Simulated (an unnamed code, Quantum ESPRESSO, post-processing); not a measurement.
# 2H-CrSe2, layer by layer, part 2 of 2

Wanted: polarisability and band edges of 2H-CrSe2, layer by layer.

Quantum ESPRESSO 7.5; plane-wave DFT, PBE, GBRV ultrasoft pseudopotentials; geometry by the unnamed code with PAW datasets.

So far. Step 13 (Potential by pp.x, 2 layers): The slope in the vacuum is 0.100 eV/Å for an applied 0.10 V/Å, as it should be. Step 14 (Bands along a path, 2 layers: no field): Along this path the valence top lies at Γ and the conduction bottom at K.

## (15) Polarisability from the dipole between 0 and 0.1 V/A, 2 layers

Read from the output:

- polarisability a cell: 7.723 Å³
- sheet polarisability 4πα/A: 11.14 Å

Change of the potential energy, second field less first against z:

| z (Å) | change of the potential energy, second field less first (eV) |
| --- | --- |
| 0.0 | -0.392 |
| 0.5 | -0.734 |
| 1.0 | -0.684 |
| 1.5 | -0.634 |
| 2.0 | -0.584 |
| 2.5 | -0.534 |
| 3.0 | -0.484 |
| 3.5 | -0.434 |
| 4.0 | -0.385 |
| 4.5 | -0.335 |
| 5.0 | -0.285 |
| 5.5 | -0.235 |
| 6.0 | -0.186 |
| 6.5 | -0.139 |
| 7.0 | -0.0966 |
| 7.5 | -0.0639 |
| 8.0 | -0.0461 |
| 8.5 | -0.0387 |
| 9.0 | -0.0354 |
| 9.5 | -0.0354 |
| 10.0 | -0.0341 |
| 10.5 | -0.0317 |
| 11.0 | -0.0302 |
| 11.5 | -0.0300 |
| 12.0 | -0.0278 |
| 12.5 | -0.0228 |
| 13.0 | -0.0127 |
| 13.5 | 0.00262 |
| 14.0 | 0.0167 |
| 14.5 | 0.0246 |
| 15.0 | 0.0286 |
| 15.5 | 0.0298 |
| 16.0 | 0.0301 |
| 16.5 | 0.0320 |
| 17.0 | 0.0344 |
| 17.5 | 0.0348 |
| 18.0 | 0.0357 |
| 18.5 | 0.0403 |
| 19.0 | 0.0501 |
| 19.5 | 0.0733 |
| 20.0 | 0.110 |
| 20.5 | 0.155 |
| 21.0 | 0.203 |
| 21.5 | 0.252 |
| 22.0 | 0.302 |
| 22.5 | 0.352 |
| 23.0 | 0.402 |
| 23.5 | 0.452 |
| 24.0 | 0.502 |
| 24.5 | 0.552 |
| 25.0 | 0.602 |
| 25.5 | 0.652 |
| 26.0 | 0.685 |
| 26.5 | 0.0679 |

## (16) Geometry from the unnamed code, 3 layers

Level of this step: plane-wave DFT, PBE-D3(BJ), unnamed-code PAW (unnamed code).

System of this step: 2H-CrSe2, 3 layers, AA' stacking. The cell holds 9 atoms: 6 Se and 3 Cr. Its edges and angles: a = 3.210 Å, b = 3.210 Å, c = 33.406 Å, α = 90.0°, β = 90.0°, γ = 120.0°. It derives from CrSe2. Vacuum lies along c.

input.yaml reads:

```yaml
crystal:
  lattice:
    - [3.21, 0.0, 0.0]
    - [-1.605, 2.7799415461, 0.0]
    - [0.0, 0.0, 33.4061754012]
  atoms:
    - { symbol: Se, position: [0.3333333333, 0.6666666667, 0.2544439732] }
    - { symbol: Cr, position: [0.0, 0.0, 0.3033679386] }
    - { symbol: Se, position: [0.3333333333, 0.6666666667, 0.3522919039] }
    - { symbol: Se, position: [0.0, 0.0, 0.4510760347] }
    - { symbol: Cr, position: [0.3333333333, 0.6666666667, 0.5] }
    - { symbol: Se, position: [0.0, 0.0, 0.5489239653] }
    - { symbol: Se, position: [0.3333333333, 0.6666666667, 0.6477080961] }
    - { symbol: Cr, position: [0.0, 0.0, 0.6966320614] }
    - { symbol: Se, position: [0.3333333333, 0.6666666667, 0.7455560268] }
kpoints:
  mp_grid: { grid: [12, 12, 1] }
hamiltonian:
  xc: pbe
  dispersion: d3bj
scf:
  occupations: { method: fermi_dirac, width: 0.05 }
  convergence: { dr2_threshold: 1.0e-08 }
efield:
  axis: 3
  dipole_correction: true
  ramp_position: 0.97
  ramp_width: 0.04
relax:
  f_tol: 0.01
  cell: { fix: [c, alpha, beta] }
output:
  write_potential: true
  write_density: true
  volumetric_format: npy
```

Command:

```console
> dft run input.yaml --threads 4 --pin off --max-ram 16384MiB --backend cpu --events-out ev --progress --plain --runs-dir out
```

Run time: 96 s. Hardware: 4 threads of Arm Neoverse V1, shared host; peak memory 1 GiB.

The steps of the relaxation:

| step | energy less that of the first step (eV) | largest force component (eV/Å) | pressure (GPa) | volume (Å³) |
| --- | --- | --- | --- | --- |
| 1 | 0.0000 | 1.0096 | -3.81 | 298.10 |
| 2 | -0.2316 | 0.3713 | 0.11 | 294.87 |
| 3 | -0.2770 | 0.0796 | 0.15 | 288.56 |
| 4 | -0.2817 | 0.0129 | 0.01 | 290.90 |
| 5 | -0.2817 | 0.0027 | 0.00 | 291.02 |
| 6* | -0.2811 | 0.0027 | 0.00 | 291.02 |

Relaxation steps marked * repeat the geometry before them on a plane-wave basis chosen anew for their cell, so energy and pressure can jump there.

| cell as run | before | after | change |
| --- | --- | --- | --- |
| a (Å) | 3.210 | 3.172 | -1.2 % |
| b (Å) | 3.210 | 3.172 | -1.2 % |

The atoms that moved most (Å, along periodic axes as changes of fractional coordinates times the final cell, across vacuum about the mean position):

| atom | dx | dy | dz | length |
| --- | --- | --- | --- | --- |
| Se1 | 0.000 | 0.000 | 0.369 | 0.369 |
| Se9 | 0.000 | 0.000 | -0.369 | 0.369 |
| Cr2 | 0.000 | 0.000 | 0.308 | 0.308 |
| Cr8 | 0.000 | 0.000 | -0.307 | 0.307 |
| Se3 | 0.000 | 0.000 | 0.245 | 0.245 |
| Se7 | 0.000 | 0.000 | -0.245 | 0.245 |
| Se6 | 0.000 | 0.000 | -0.063 | 0.063 |
| Se4 | 0.000 | 0.000 | 0.063 | 0.063 |

Read from the output:

```
free energy                                                      : -42955.3211 eV
energy at zero smearing                                          : -42955.3211 eV
Fermi energy                                                     : 4.848 eV
gap by band count                                                : 0.6128 eV
dipole along the normal                                          : 1.32e-6 e·Å
vacuum level at the upper face over a Fermi level inside the gap : 4.750 eV
vacuum level at the lower face over a Fermi level inside the gap : 4.750 eV
```

## (17) SCF with pw.x, 3 layers: no field

Level of this step: plane-wave DFT, PBE, GBRV ultrasoft pseudopotentials (Quantum ESPRESSO 7.5).

n3.f0.in reads:

```
&control
  prefix = 'n3.f0'
  outdir = './out'
  pseudo_dir = './pseudo'
  calculation = 'scf'
  tprnfor = .true.
  tefield = .true.
  dipfield = .true.
/
&system
  ibrav = 0
  nat = 9
  ntyp = 2
  ecutwfc = 40
  ecutrho = 200
  occupations = 'smearing'
  smearing = 'fd'
  degauss = 0.004
  edir = 3
  emaxpos = 0.97
  eopreg = 0.04
  eamp = 0.0
  nbnd = 43
/
&electrons
  conv_thr = 1e-09
  mixing_beta = 0.4
  electron_maxstep = 120
  mixing_mode = 'plain'
/
ATOMIC_SPECIES
  Se  78.9710  se_pbe_v1.uspp.F.UPF
  Cr  51.9961  cr_pbe_v1.5.uspp.F.UPF
CELL_PARAMETERS angstrom
  3.17164928769214 -0.00000000000000 0.00000000000000
  -1.58582464384607 2.74672885503621 -0.00000000000000
  0.00000000000000 -0.00000000000000 33.40617540120000
ATOMIC_POSITIONS crystal
  Se  0.333333333333 0.666666666667 0.265482455985
  Cr  0.000000000000 -0.000000000000 0.312572959842
  Se  0.333333333333 0.666666666667 0.359634748152
  Se  -0.000000000000 -0.000000000000 0.452971727244
  Cr  0.333333333333 0.666666666667 0.499999392602
  Se  -0.000000000000 -0.000000000000 0.547027063287
  Se  0.333333333333 0.666666666667 0.640365882811
  Cr  0.000000000000 -0.000000000000 0.687427641928
  Se  0.333333333333 0.666666666667 0.734518128148
K_POINTS automatic
  12 12 1 0 0 0
```

Command:

```console
> OMP_NUM_THREADS=1 mpirun -n 4 pw.x -nk 4 -in n3.f0.in > n3.f0.out
```

This step gave:

```
free energy                          : -10726.8018 eV
energy at zero smearing              : -10726.8017 eV
Fermi energy                         : 3.672 eV
dipole along the normal              : -2.08e-5 e·Å
valence top, on the run's zero       : 3.407 eV
conduction bottom, on the run's zero : 4.017 eV
gap by band count                    : 0.6101 eV
```

## (18) Electrostatic potential, 3 layers

n3.f0.pot.in reads:

```
&inputpp
  prefix = 'n3.f0'
  outdir = './out'
  filplot = 'n3.f0.pot.dat'
  plot_num = 11
/
```

Command:

```console
> OMP_NUM_THREADS=1 mpirun -n 4 pp.x -in n3.f0.pot.in > n3.f0.pot.out
```

Read from the output:

```
slope of the potential above                                          : 4.38e-5 eV/Å
upper vacuum line continued to the top atoms, over the valence top    : 5.019 eV
slope of the potential below                                          : -2.95e-5 eV/Å
lower vacuum line continued to the bottom atoms, over the valence top : 5.018 eV
vacuum level at the upper face over the valence top of the mesh       : 5.019 eV
vacuum level at the lower face over the valence top of the mesh       : 5.019 eV
```

## (19) Ground state, 3 layers: field 0.1 V/Å

n3.f1.in is the input of step 17 with these lines changed:

```diff
@@ -1,3 +1,3 @@
 &control
-  prefix = 'n3.f0'
+  prefix = 'n3.f1'
   outdir = './out'
@@ -21,3 +21,3 @@
   eopreg = 0.04
-  eamp = 0.0
+  eamp = 0.00194469
   nbnd = 43
@@ -29,2 +29,3 @@
   mixing_mode = 'plain'
+  startingpot = 'file'
 /
```

Command:

```console
> cp -r out/n3.f0.save out/n3.f1.save
> OMP_NUM_THREADS=1 mpirun -n 4 pw.x -nk 4 -in n3.f1.in > n3.f1.out
```

Read from the output:

```
free energy                          : -10726.8058 eV
energy at zero smearing              : -10726.8057 eV
Fermi energy                         : 3.684 eV
dipole along the normal              : 0.08082 e·Å
valence top, on the run's zero       : 3.431 eV
conduction bottom, on the run's zero : 3.980 eV
gap by band count                    : 0.5491 eV
```

## (20) Electrostatic potential, 3 layers

n3.f1.pot.in reads:

```
&inputpp
  prefix = 'n3.f1'
  outdir = './out'
  filplot = 'n3.f1.pot.dat'
  plot_num = 11
/
```

Command:

```console
> OMP_NUM_THREADS=1 mpirun -n 4 pp.x -in n3.f1.pot.in > n3.f1.pot.out
```

Numbers from this step:

| Quantity | Value |
| --- | --- |
| slope of the potential above | 0.1000 eV/Å |
| upper vacuum line continued to the top atoms, over the valence top | 4.956 eV |
| slope of the potential below | 0.09996 eV/Å |
| lower vacuum line continued to the bottom atoms, over the valence top | 5.067 eV |

The slope in the vacuum is 0.100 eV/Å for an applied 0.10 V/Å, as it should be.

## (21) Bands along a path, 3 layers: no field

n3.f0.bands.in is the input of step 19 with these lines changed:

```diff
@@ -1,7 +1,6 @@
 &control
-  prefix = 'n3.f1'
+  prefix = 'n3.f0.bands'
   outdir = './out'
   pseudo_dir = './pseudo'
-  calculation = 'scf'
-  tprnfor = .true.
+  calculation = 'bands'
   tefield = .true.
@@ -21,3 +20,3 @@
   eopreg = 0.04
-  eamp = 0.00194469
+  eamp = 0.0
   nbnd = 43
@@ -25,7 +24,6 @@
 &electrons
-  conv_thr = 1e-09
+  conv_thr = 1e-07
   mixing_beta = 0.4
   electron_maxstep = 120
-  mixing_mode = 'plain'
-  startingpot = 'file'
+  mixing_mode = 'local-TF'
 /
@@ -48,3 +46,7 @@
   Se  0.333333333333 0.666666666667 0.734518128148
-K_POINTS automatic
-  12 12 1 0 0 0
+K_POINTS crystal_b
+4
+  0.0000000000 0.0000000000 0.0000000000 12
+  0.5000000000 0.0000000000 0.0000000000 12
+  0.3333333333 0.3333333333 0.0000000000 12
+  0.0000000000 0.0000000000 0.0000000000 1
```

Command:

```console
> cp -r out/n3.f0.save out/n3.f0.bands.save
> cp out/n3.f0.xml out/n3.f0.bands.xml
> OMP_NUM_THREADS=1 mpirun -n 4 pw.x -nk 4 -in n3.f0.bands.in > n3.f0.bands.out
```

Read from the output:

```
dipole along the normal              : -2.08e-5 e·Å
valence top, on the run's zero       : 3.407 eV
conduction bottom, on the run's zero : 4.017 eV
gap by band count                    : 0.6102 eV
```

Band numbers count within the set of bands kept for display. Electronic bands along the path, in eV, zero at the highest filled level of the SCF mesh; v1 is the highest filled band, c1 the lowest empty one:

| point | v4 | v3 | v2 | v1 | c1 | c2 | c3 | c4 |
| --- | --- | --- | --- | --- | --- | --- | --- | --- |
| Γ | -1.05 | -0.61 | -0.15 | 0.00 | 2.67 | 2.67 | 2.71 | 2.71 |
| halfway | -1.22 | -0.83 | -0.77 | -0.76 | 1.01 | 1.15 | 1.31 | 1.55 |
| M | -0.95 | -0.92 | -0.85 | -0.79 | 0.82 | 0.84 | 0.86 | 1.02 |
| halfway | -1.81 | -0.48 | -0.41 | -0.36 | 0.79 | 0.82 | 0.83 | 1.25 |
| K | -1.89 | -0.26 | -0.20 | -0.16 | 0.61 | 0.62 | 0.62 | 1.23 |
| halfway | -1.10 | -0.72 | -0.69 | -0.69 | 0.80 | 0.96 | 1.17 | 1.24 |
| Γ | -1.05 | -0.61 | -0.15 | 0.00 | 2.67 | 2.67 | 2.71 | 2.71 |

Along this path the valence top lies at Γ and the conduction bottom at K.

## (22) Polarisability from the dipole between 0 and 0.1 V/A, 3 layers

Read from the output:

- polarisability a cell: 11.64 Å³
- sheet polarisability 4πα/A: 16.79 Å

Change of the potential energy, second field less first against z:

z (Å), change of the potential energy, second field less first (eV) and a bar from the least value:
```
        0     -0.414 #####
        2     -0.629 
        4     -0.429 #####
        6     -0.231 #########
        8     -0.079 ############
       10     -0.064 #############
       12     -0.058 #############
       14     -0.018 ##############
       16     -0.002 ##############
       18      0.003 ##############
       20      0.036 ###############
       22      0.060 ################
       24      0.065 ################
       26      0.110 #################
       28      0.292 #####################
       30      0.492 #########################
       32      0.692 ##############################
```

## (23) The series side by side

All levels:

| level | sheet polarisability (Å) | gap without a field (eV) | vacuum over the valence top of the mesh (eV) |
| --- | --- | --- | --- |
| 1 layer | 5.477 | 0.759 | 5.26 |
| 2 layers | 11.14 | 0.6754 | 5.076 |
| 3 layers | 16.79 | 0.6102 | 5.019 |

## (24) Worked from the printed numbers

From 2 to 3 layers, over the growth of the distance between the outermost mean planes: (16.793 − 11.139) Å / 6.248 Å = 0.905 = 1 − 1/ε, so ε = 10.5.

## (25) Summary of results

* 4πα/A of 1 layer: 5.48 Å
* gap along the path, 1 layer: 0.76 eV
* Kohn-Sham ionisation potential, 1 layer: 5.26 eV
* 4πα/A of 2 layers: 11.14 Å
* gap along the path, 2 layers: 0.68 eV
* Kohn-Sham ionisation potential, 2 layers: 5.08 eV
* 4πα/A of 3 layers: 16.79 Å
* gap along the path, 3 layers: 0.61 eV
* Kohn-Sham ionisation potential, 3 layers: 5.02 eV

In words: The sheet polarisability 4πα/A grows as 5.48, 11.14 and 16.79 Å for 1, 2 and 3 layers (PBE, GBRV ultrasoft). The last layer adds 6.25 Å between the outermost mean planes and 5.65 Å of 4πα/A; 1 − 1/ε = 0.905 gives ε = 10.5 along the normal for the stacked crystal at this spacing. The gap runs 0.76, 0.68 and 0.61 eV, falling with each layer as bands that reach between the layers split. The single layer was relaxed under plain PBE (a = 3.210 Å), the stacks with a dispersion correction (a = 3.172 Å for two layers), so the first step mixes stacking with a strain of -1.2 %. The nearest atoms of neighbouring layers lie 3.62 Å apart. With 1 − 1/ε so near one, ε is touchy: 0.1 Å more spacing would give ε = 9.2. On the path the edges lie as follows: K to K for 1, Γ to K for 2 and Γ to K for 3 (valence top to conduction bottom, by number of layers). One stacking was chosen. The ions are clamped in the field. Semilocal gaps are too small and shrink less with thickness than quasiparticle gaps, which also feel the screening by neighbours. Spin-orbit coupling is left out; depending on the atoms that carry the levels of interest, it can split and shift them by tens to hundreds of meV. The runs have no spin polarisation, although Cr can carry a moment.

[Logs are printed without paths, hosts, clocks, repeated set-up lines and the standing remarks that a program may print on its own settings, such as how far it seeks lower states.]

[Hosts, paths, dates, database ids (printed as entryN), source tags and the programs' standing remarks are cut or masked in the printed files.]

[Maps of the electrostatic potential energy from the unnamed code leave out the sawtooth potential of an applied field or a dipole correction, so their vacuum need not be flat; planar profiles and work functions include it.]
